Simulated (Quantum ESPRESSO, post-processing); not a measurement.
# ZrO2 (fluorite type): gap and tunnelling decay against the lattice constant, part 2 of 2

Wanted: energy, gap and decay constants of ZrO2 (fluorite type) over a range of lattice constants.

Quantum ESPRESSO 7.5; plane-wave DFT, PBE, GBRV ultrasoft pseudopotentials.

So far. Step 6 (Ground state, a = 4.966 Å): The run needed 12 iterations to bring the estimated error under 1e-09 Ry.

### 15. Complex band structure, a = 5.274 Å

Input file a6.cbs.in:

```
&inputcond
  outdir = './out'
  prefixl = 'a6.scf'
  band_file = 'a6.cbs'
  ikind = 0
  ewind = 4.0
  epsproj = 1e-05
  nz1 = 7
  energy0 = 5.55
  denergy = -0.15
/
3
  0.00000000 0.00000000 1.00000000
  0.50000000 0.00000000 1.00000000
  0.50000000 0.50000000 1.00000000
45
```

Launch:

```console
$ OMP_NUM_THREADS=1 mpirun -n 4 pwcond.x -in a6.cbs.in > a6.cbs.out
```

The job ended after 2.2 min (4 MPI ranks of Intel Xeon Platinum 8488C (Sapphire Rapids), shared host; peak memory 0.34 GiB).

Numbers from this step:

* peak of the smallest κ at the zone centre: 0.268 Å⁻¹
* peak of the smallest κ at (1/2, 1/2): 0.533 Å⁻¹

### 16. SCF with pw.x, a = 5.35 Å

Input file a7.scf.in:

```
&control
  prefix = 'a7.scf'
  outdir = './out'
  pseudo_dir = './pseudo'
  calculation = 'scf'
  tprnfor = .true.
/
&system
  ibrav = 0
  nat = 6
  ntyp = 2
  ecutwfc = 40
  ecutrho = 200
  occupations = 'fixed'
  nbnd = 28
/
&electrons
  conv_thr = 1e-09
  mixing_beta = 0.6
  electron_maxstep = 120
/
ATOMIC_SPECIES
  Zr  91.2240  zr_pbe_v1.uspp.F.UPF
  O   15.9990  o_pbe_v1.2.uspp.F.UPF
CELL_PARAMETERS angstrom
  3.78302127934803 0.00000000000000 0.00000000000000
  0.00000000000000 3.78302127934803 0.00000000000000
  0.00000000000000 0.00000000000000 5.35000000000000
ATOMIC_POSITIONS crystal
  Zr  0.000000000000 0.000000000000 0.000000000000
  O   0.500000000000 0.000000000000 0.250000000000
  O   0.000000000000 0.500000000000 0.250000000000
  Zr  0.500000000000 0.500000000000 0.500000000000
  O   0.500000000000 0.000000000000 0.750000000000
  O   0.000000000000 0.500000000000 0.750000000000
K_POINTS automatic
  6 6 6 0 0 0
```

Launch:

```console
$ OMP_NUM_THREADS=1 mpirun -n 4 pw.x -nk 4 -in a7.scf.in > a7.scf.out
```

Elapsed: 12 s, on 4 MPI ranks; peak memory 0.37 GiB; 46 s of CPU time.

This step gave:

| Item | Value |
| --- | --- |
| free energy | -4467.3724 eV |
| valence top, on the run's zero | 9.951 eV |
| conduction bottom, on the run's zero | 12.89 eV |
| gap by band count | 2.935 eV |

### 17. Complex band structure, a = 5.35 Å

a7.cbs.in is the input of step 15 with these lines changed:

```diff
@@ -2,4 +2,4 @@
   outdir = './out'
-  prefixl = 'a6.scf'
-  band_file = 'a6.cbs'
+  prefixl = 'a7.scf'
+  band_file = 'a7.cbs'
   ikind = 0
```

Launch:

```console
$ OMP_NUM_THREADS=1 mpirun -n 4 pwcond.x -in a7.cbs.in > a7.cbs.out
```

The job ended after 2.7 min (4 MPI ranks; peak memory 0.35 GiB; 11 min of CPU time).

Numbers from this step:

| Quantity | Value |
| --- | --- |
| peak of the smallest κ at the zone centre | 0.265 Å⁻¹ |
| energy of the peak at the zone centre | 1.5 eV |
| peak of the smallest κ at (1/2, 1/2) | 0.53 Å⁻¹ |

### 18. Ground state, a = 5.427 Å

a8.scf.in is the input of step 16 with these lines changed:

```diff
@@ -1,3 +1,3 @@
 &control
-  prefix = 'a7.scf'
+  prefix = 'a8.scf'
   outdir = './out'
@@ -25,5 +25,5 @@
 CELL_PARAMETERS angstrom
-  3.78302127934803 0.00000000000000 0.00000000000000
-  0.00000000000000 3.78302127934803 0.00000000000000
-  0.00000000000000 0.00000000000000 5.35000000000000
+  3.83746850149939 0.00000000000000 0.00000000000000
+  0.00000000000000 3.83746850149939 0.00000000000000
+  0.00000000000000 0.00000000000000 5.42700000000000
 ATOMIC_POSITIONS crystal
```

Launch:

```console
$ OMP_NUM_THREADS=1 mpirun -n 4 pw.x -nk 4 -in a8.scf.in > a8.scf.out
```

The job ended after 13 s (4 MPI ranks; peak memory 0.38 GiB; 53 s of CPU time).

Read from the output:

```
free energy                          : -4466.8228 eV
valence top, on the run's zero       : 9.345 eV
conduction bottom, on the run's zero : 12.15 eV
gap by band count                    : 2.806 eV
```

### 19. Complex band structure, a = 5.427 Å

a8.cbs.in is the input of step 17 with these lines changed:

```diff
@@ -2,4 +2,4 @@
   outdir = './out'
-  prefixl = 'a7.scf'
-  band_file = 'a7.cbs'
+  prefixl = 'a8.scf'
+  band_file = 'a8.cbs'
   ikind = 0
```

Launch:

```console
$ OMP_NUM_THREADS=1 mpirun -n 4 pwcond.x -in a8.cbs.in > a8.cbs.out
```

Run time: 2.4 min. Hardware: 4 MPI ranks; peak memory 0.35 GiB.

The run finished, but its numbers are not taken as the system's. The fault: open channels inside the gap, a failure of the reduced basis.

### 20. The series side by side

Energy, gap and decay by lattice constant:

| a (Å) | energy over the lowest (eV a cell) | gap on the mesh (eV) | slowest κ at mid-gap (1/Å) | at k across | peak of κ at the zone centre (1/Å) |
| --- | --- | --- | --- | --- | --- |
| 4.813 | 1.912 | 3.80 | 0.271 | the zone centre | 0.271 |
| 4.890 | 1.014 | 3.68 | 0.272 | the zone centre | 0.272 |
| 4.966 | 0.427 | 3.57 | 0.272 | the zone centre | 0.272 |
| 5.043 | 0.098 | 3.44 | - | - | - |
| 5.120 | 0.000 | 3.32 | 0.270 | the zone centre | 0.270 |
| 5.197 | 0.102 | 3.19 | 0.269 | the zone centre | 0.269 |
| 5.274 | 0.378 | 3.06 | 0.267 | the zone centre | 0.268 |
| 5.350 | 0.795 | 2.93 | 0.265 | the zone centre | 0.265 |
| 5.427 | 1.345 | 2.81 | - | - | - |

### 21. The arithmetic

Through 10 Å of barrier T ∝ exp(−2κd) is exp(−20 × 0.271) = 0.0044 at a = 4.813 Å and exp(−20 × 0.265) = 0.005 at 5.350 Å, interfaces aside.

### 22. Outcome

* lattice constant of least energy: 5.117 Å
* at a = 4.813 Å: gap, slowest decay at mid-gap: 3.80 eV, 0.271 1/Å
* at a = 4.890 Å: gap, slowest decay at mid-gap: 3.68 eV, 0.272 1/Å
* at a = 4.966 Å: gap, slowest decay at mid-gap: 3.57 eV, 0.272 1/Å
* at a = 5.120 Å: gap, slowest decay at mid-gap: 3.32 eV, 0.270 1/Å
* at a = 5.197 Å: gap, slowest decay at mid-gap: 3.19 eV, 0.269 1/Å
* at a = 5.274 Å: gap, slowest decay at mid-gap: 3.06 eV, 0.267 1/Å
* at a = 5.350 Å: gap, slowest decay at mid-gap: 2.93 eV, 0.265 1/Å

In words: At a = 5.120 Å, the point nearest the energy minimum, the gap is 3.32 eV and the slowest state decays with κ = 0.270 1/Å at mid-gap (PBE, GBRV ultrasoft). A third-order Birch-Murnaghan fit puts the least energy at a = 5.117 Å. As the lattice grows from 4.81 to 5.35 Å the gap falls (3.80 to 2.93 eV) and the slowest decay at mid-gap changes direction (0.271 to 0.265 1/Å). Of the three points across the current, the slowest decay belongs to the zone centre throughout. In a two-band model κ at mid-gap is 0.5123 √(m* E_g/4) with m* in electron masses; the values here ask for m* of 0.29 to 0.36, while κ/E_g runs from 0.071 to 0.090 1/(Å eV). κ at mid-gap is interpolated between grid points. Where the gap is indirect this mass is a fitting number, not a band mass. 2 of the lattice constants gave no usable decay constant. The strain is hydrostatic. Only three points across the current were solved, and the gap is that of the SCF mesh. A semilocal gap is too small, and so are decay constants deep inside it. Spin-orbit coupling is left out; depending on the atoms that carry the levels of interest, it can split and shift them by tens to hundreds of meV.

[Logs are printed without paths, hosts, clocks, repeated set-up lines and the standing remarks that a program may print on its own settings, such as how far it seeks lower states.]

[Hosts, paths, dates, database ids (printed as entryN), source tags and the programs' standing remarks are cut or masked in the printed files.]

[Maps of the electrostatic potential energy from the unnamed code leave out the sawtooth potential of an applied field or a dipole correction, so their vacuum need not be flat; planar profiles and work functions include it.]
